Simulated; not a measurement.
# H-capped Ge nanowire along [112] (64 atoms): from LDA to hybrid functionals, part 3 of 3

Aim: see how levels and forces of H-capped Ge nanowire along [112] (64 atoms) change from semilocal to hybrid functionals, and at what cost.

Kohn-Sham DFT, PBE, PAW (set soft_2), plane waves.

The cell: 32 Ge and 32 H. Sampling is at Γ alone, for a cell whose periodic width is 14 Å.

So far. Step 7 (Functional PBEsol): Forces differ from the reference by 70 meV/Å r.m.s., 20 % of their size; the gap by -0.032 eV. Step 8 (Functional B3LYP): Forces differ from the reference by 104 meV/Å r.m.s., 29 % of their size; the gap by +1.1 eV. It took 15 min and 18 cycles; the reference's time can't be set against it, since the two runs asked for unlike analyses.

## (10) The reference in detail

With the settings judged, the reference run is read for its physics.

Length of the force by element:

```
element  coordination  atoms  mean length of the force (eV/Å)  spread   least   most
     Ge           all     32                            0.679   0.277   0.215   1.23
      H           all     32                            0.421   0.203  0.0536  0.846
```

Löwdin charges by element (they lack the spilled electrons, 0.029 e an atom on average):

```
element  coordination  atoms  mean charge (e)  spread    least    most
     Ge           all     32           0.0864  0.0598   -0.002   0.176
      H           all     32          -0.0284  0.0043  -0.0377  -0.021
```

Charge against the make-up of the first shell:

```
Ge neighbours of Ge  atoms  mean charge (e)
                  2      8            0.173
                  3     16            0.085
                  4      8            0.004
```

By region:

```
  region  atoms  mean length of the force (eV/Å)
    wire     32                            0.679
hydrogen     32                            0.421
```

States in the cell by windows of 1 eV, zero at the Fermi level; the larger projections on atomic orbitals stand beside the total:

```
from (eV)  to (eV)  total  wire  Ge p  Ge s   H s  hydrogen
      -10       -9   17.0  14.8   3.0  11.8   2.1       2.1
       -9       -8    7.2   5.8   1.4   4.5   1.3       1.3
       -8       -7    9.3   7.4   2.2   5.1   1.9       1.9
       -7       -6   13.7  10.8   4.2   6.5   2.7       2.7
       -6       -5    4.8   3.7   1.5   2.1   1.1       1.1
       -5       -4    2.0   1.3   0.6   0.7   0.7       0.7
       -4       -3   29.0  17.2  16.8   0.4  11.3      11.3
       -3       -2   22.6  16.6  15.8   0.8   5.8       5.8
       -2       -1   33.8  29.2  28.4   0.7   4.3       4.3
       -1        0    9.4   8.6   8.4   0.2   0.7       0.7
        0        1    1.1   1.1   1.1   0.0   0.1       0.1
        1        2    0.0   0.0   0.0   0.0   0.0       0.0
        2        3   12.6  10.5   5.6   4.9   1.3       1.3
        3        4   31.7  24.1  16.4   7.7   4.1       4.1
        4        5   38.2  20.6  18.0   2.6   6.2       6.2
```

The curve was stored every 0.100 eV, coarse against its broadening of 0.08 eV, so these counts are rough.

With fixed occupations the program's Fermi level is the highest filled level; weight inside the gap is the broadening of levels at its edges.

Between -24 and -10 eV lie 330 more states.

The levels nearest the highest filled one (over half full), pooled over k-points and spins:

```
level less the highest filled one (eV)  occupation
                                 -1.05           2
                                -0.856           2
                                -0.837           2
                                -0.638           2
                                -0.595           2
                                     0           2
                                  2.60           0
                                  2.65           0
                                  2.67           0
                                  2.73           0
                                  2.77           0
                                  2.83           0
```

Electrostatic potential energy in the cb plane at fractional x = 0.353, with atoms of Ge and H within 0.2 Å of it. With pseudopotentials it is smooth inside the atoms' cores, unlike the true potential.

Values in eV, 13 rows by 16 columns, each cell a mean:
```
  2   2   2   2   2   2   2   2   2   2   2   2   2   2   2   2
  2   2   2   2   2   2   2   2   2   2   2   2   2   2   2   2
  2   2   2   2   2   2   2   2   2   2   2   2   2   2   2   2
  1  -6   1   2   2   2   2   2   1  -8   1   2   2   2   2   2
 -9 -25  -7   1   1   1  -1  -1  -9 -25  -8   1   1   1  -1  -1
-12 -24  -9   1   1  -7 -32 -24 -12 -23  -9   1   1  -7 -31 -24
  0   0   1   0   0  -3 -18 -12   0   1   1   0   0  -3 -18 -11
 -1   1  -1 -20 -25 -11 -29 -21  -1   1  -1 -21 -25 -11 -29 -21
  1   1   0 -15 -21  -2   0   0   1   1   0 -14 -21  -2   0   0
  2   2   2   0  -2   1   2   2   2   2   2   0  -1   2   2   2
  2   2   2   2   2   2   2   2   2   2   2   2   2   2   2   2
  2   2   2   2   2   2   2   2   2   2   2   2   2   2   2   2
  2   2   2   2   2   2   2   2   2   2   2   2   2   2   2   2
```
Columns run along c (13.9 Å; values clipped at the 3rd and 97th percentile), rows up along b (19.1 Å). Atoms in or near the plane, at fractional coordinates: Ge at (0.25, 0.39), Ge at (0.42, 0.44), Ge at (0.42, 0.56), Ge at (0.08, 0.61), Ge at (0.75, 0.39), Ge at (0.92, 0.44), Ge at (0.92, 0.56), Ge at (0.58, 0.61), H at (0.25, 0.31), H at (0.08, 0.69), H at (0.75, 0.31), H at (0.58, 0.69).

Valence density in the cb plane at fractional x = 0.353, with atoms of Ge and H within 0.2 Å of it. It is the smooth field of the valence electrons, not physical close to the nuclei.

Ten steps, logarithmic in the rise over the least value, from '0' (0 e/Å³) to '9' (28 e/Å³), each cell a mean:
```
000000000000000000000000000000000000000
000000000000000000000000000000000000000
000000000000000000000000000000000000000
000000000000000000000000000000000000000
000000000000000000000000000000000000000
000000000000000000000000000000000000000
000100000000000000000011000000000000000
012321000000000000000133100000000000000
124542000000000000001355310000000000000
237973100000011354222599521000000124432
112221000000013798321122110000000159952
000000000000001232110000000000000122321
000000000000011343210000000000000124421
000000012332123798310000001134322259952
000000014996211222100000001379732122211
000000012342100000000000000133311000000
000000001331000000000000000123210000000
000000000000000000000000000000000000000
000000000000000000000000000000000000000
000000000000000000000000000000000000000
000000000000000000000000000000000000000
000000000000000000000000000000000000000
000000000000000000000000000000000000000
000000000000000000000000000000000000000
```
Columns run along c (13.9 Å), rows up along b (19.1 Å). Atoms in or near the plane, at fractional coordinates: Ge at (0.25, 0.39), Ge at (0.42, 0.44), Ge at (0.42, 0.56), Ge at (0.08, 0.61), Ge at (0.75, 0.39), Ge at (0.92, 0.44), Ge at (0.92, 0.56), Ge at (0.58, 0.61), H at (0.25, 0.31), H at (0.08, 0.69), H at (0.75, 0.31), H at (0.58, 0.69).

Mean Löwdin charges: Ge +0.09, H -0.03 e (they miss 0.39 % of the electrons, so they add up to more than the cell's charge). Charges this small depend on the projection, at times even in sign. The charge on Ge changes by -0.084 e for each Ge neighbour that takes the place of another kind, on average. The largest share in the top eV of filled states is Ge p (91 % of the projected weight), and in the lowest eV of empty states Ge p (54 % of the projected weight).

## (11) Local order

Bonds and neighbours are counted at the geometry of the runs.

Normalised to the volume that the atoms fill. g(r), total and by pair (bins of 0.1 Å):

```
r (Å)  total  Ge-Ge   Ge-H   H-H
 1.35   0.00   0.00   0.00  0.00
 1.45   0.24   0.00   0.48  0.00
 1.55   6.62   0.00  13.20  0.00
 1.65   0.20   0.00   0.40  0.00
 1.75   0.00   0.00   0.00  0.00
 1.85   0.00   0.00   0.00  0.00
 1.95   0.00   0.00   0.00  0.00
 2.05   0.00   0.00   0.00  0.00
 2.15   0.00   0.00   0.00  0.00
 2.25   0.00   0.00   0.00  0.00
 2.35   0.47   1.87   0.00  0.00
 2.45   3.85  14.40   0.00  1.03
 2.55   0.57   0.66   0.00  1.63
 2.65   0.00   0.00   0.00  0.00
 2.75   0.00   0.00   0.00  0.00
 2.85   0.00   0.00   0.00  0.00
 2.95   0.00   0.00   0.00  0.00
 3.05   0.00   0.00   0.00  0.00
 3.15   0.58   0.00   0.00  2.32
 3.25   1.87   0.00   3.64  0.20
 3.35   2.04   0.00   4.08  0.00
 3.45   0.00   0.00   0.00  0.00
 3.55   0.00   0.00   0.00  0.00
 3.65   0.00   0.00   0.00  0.00
 3.75   0.85   0.00   0.00  3.42
 3.85   0.18   0.00   0.00  0.72
 3.95   2.24   6.55   0.00  2.40
 4.05   2.91   7.14   0.83  2.85
 4.15   0.34   0.00   0.68  0.00
 4.25   1.82   0.00   3.64  0.00
 4.35   1.15   0.00   2.31  0.00
 4.45   0.08   0.00   0.00  0.32
 4.55   0.13   0.00   0.00  0.51
 4.65   1.38   5.42   0.00  0.10
 4.75   0.82   2.64   0.00  0.66
 4.85   0.09   0.00   0.18  0.00
 4.95   0.09   0.00   0.17  0.00
 5.05   0.00   0.00   0.00  0.00
 5.15   0.63   0.00   1.26  0.00
 5.25   0.46   0.00   0.92  0.00
 5.35   1.31   0.00   2.62  0.00
 5.45   0.11   0.00   0.04  0.35
 5.55   0.09   0.07   0.00  0.28
 5.65   0.81   1.98   0.00  1.25
```

Bonds by pair of elements; cutoffs follow the first minimum of g(r), held within bounds set by covalent radii, and pairs that aren't listed don't count as bonded:

```
pair A-B  cutoff (Å)  bonds  mean length (Å)  spread (Å)  shortest (Å)  B about A  A about B
   Ge-Ge        2.88     48             2.45       0.029          2.38          3          3
    Ge-H        1.89     32             1.55       0.031          1.50          1          1
```

How many atoms have how many bonded neighbours:

```
element  mean   1   4
     Ge     4   0  32
      H     1  32   0
```

For some of the pairs, g(r) has its first main peak near 2.44 Å (Ge-Ge) and 1.54 Å (Ge-H). By these cutoffs all Ge atoms have 4 and all H atoms have 1 bonded neighbour.

A closer look about Ge24, which bears the longest force: 14 atoms, nearest first, numbered in the order of the input, with positions taken from that point.

```
atom      x      y      z  distance (Å)  bonds  Löwdin charge (e)     Fx     Fy  Fz (eV/Å)
Ge24   0.00   0.00   0.00          0.00      4               0.09   1.09  -0.53      -0.21
 H52   0.05   1.52  -0.01          1.52      1              -0.02  -0.05   0.51       0.00
Ge19  -1.92  -0.81   1.15          2.38      4               0.01  -0.51  -0.29       0.24
Ge15   0.07  -0.81  -2.33          2.47      4               0.01  -0.04   0.07       0.35
Ge31   2.06  -0.83   1.18          2.51      4               0.08  -0.54   0.35       0.10
 H62   3.32  -0.33   0.45          3.37      1              -0.03   0.16   0.09      -0.15
 Ge8  -3.92   0.01   0.01          3.92      4               0.17  -0.43   0.33       0.04
Ge20  -1.90  -0.03   3.46          3.95      4               0.08  -0.78   0.47      -0.04
Ge12  -1.92   0.00  -3.45          3.95      4               0.09  -0.62  -0.60       0.08
Ge18  -1.92  -3.29   1.19          3.99      4               0.00  -0.64   0.15      -0.53
Ge14   0.05  -3.25  -2.32          4.00      4               0.00  -0.04  -0.39       0.16
Ge30   2.05  -3.24   1.16          4.01      4               0.08  -0.11  -0.28      -0.23
Ge28   2.06  -0.05  -3.48          4.04      4               0.17  -0.16   1.18       0.22
Ge32   2.05   0.03   3.49          4.05      4               0.17  -0.31  -0.81      -0.30
```

The column of bonds counts only the pairs Ge-Ge within 2.88 Å, Ge-H within 1.89 Å; other neighbours, such as metal atoms beside each other in a compound, aren't counted, and periodic images can show an atom twice.

## (12) What came out

* free energy per atom: -2155.3087 eV/atom
* r.m.s. force component: 0.355 eV/Å
* gap (highest filled to lowest empty level): 2.605 eV
* wall time of the 7 DFT runs: 51 min

What this shows: In order of size, the gap is 2.51 eV (LDA), 2.57 eV (PBEsol), 2.60 eV (PBE), 2.94 eV (r2SCAN), 3.36 eV (HSE06), 3.70 eV (B3LYP) and 4.04 eV (PBE0). Among the changes of functional, dispersion, potentials or spin set against this reference, functional LDA moves the forces most, by 118 meV/Å r.m.s. (33 %). The gap changes by +0.75 eV with HSE06.

The highest filled and lowest empty levels differ by 2.60 eV at Γ alone; the mesh holds the band edges only if they fold onto it, so the gap at this level can be narrower or closed, and states at the surface or the caps may set it. By these cutoffs all Ge atoms have 4 and all H atoms have 1 bonded neighbour.

Caveats: The geometry was built by rule and isn't relaxed at this level: its force components are 0.35 eV/Å r.m.s.

Measured cost of this study's runs, whether or not they are used above (SCF and DOS, GeH, 64 atoms, k-mesh 1×1×1), all on 4 threads of Arm Neoverse V1, shared host:

| level | cutoff | wall time |
| --- | --- | --- |
| PBE | 420 eV | 77 s |
| HSE06 | 420 eV | 16 min |
| r2SCAN | 500 eV | 3.1 min |
| LDA | 420 eV | 62 s |
| PBE0 | 420 eV | 14 min |
| PBEsol | 420 eV | 59 s |
| B3LYP | 420 eV | 15 min |

[Logs are printed without paths, hosts, clocks, repeated set-up lines and the standing remarks that a program may print on its own settings, such as how far it seeks lower states.]

[Hosts, paths, dates, database ids (printed as entryN), source tags and the programs' standing remarks are cut or masked in the printed files.]
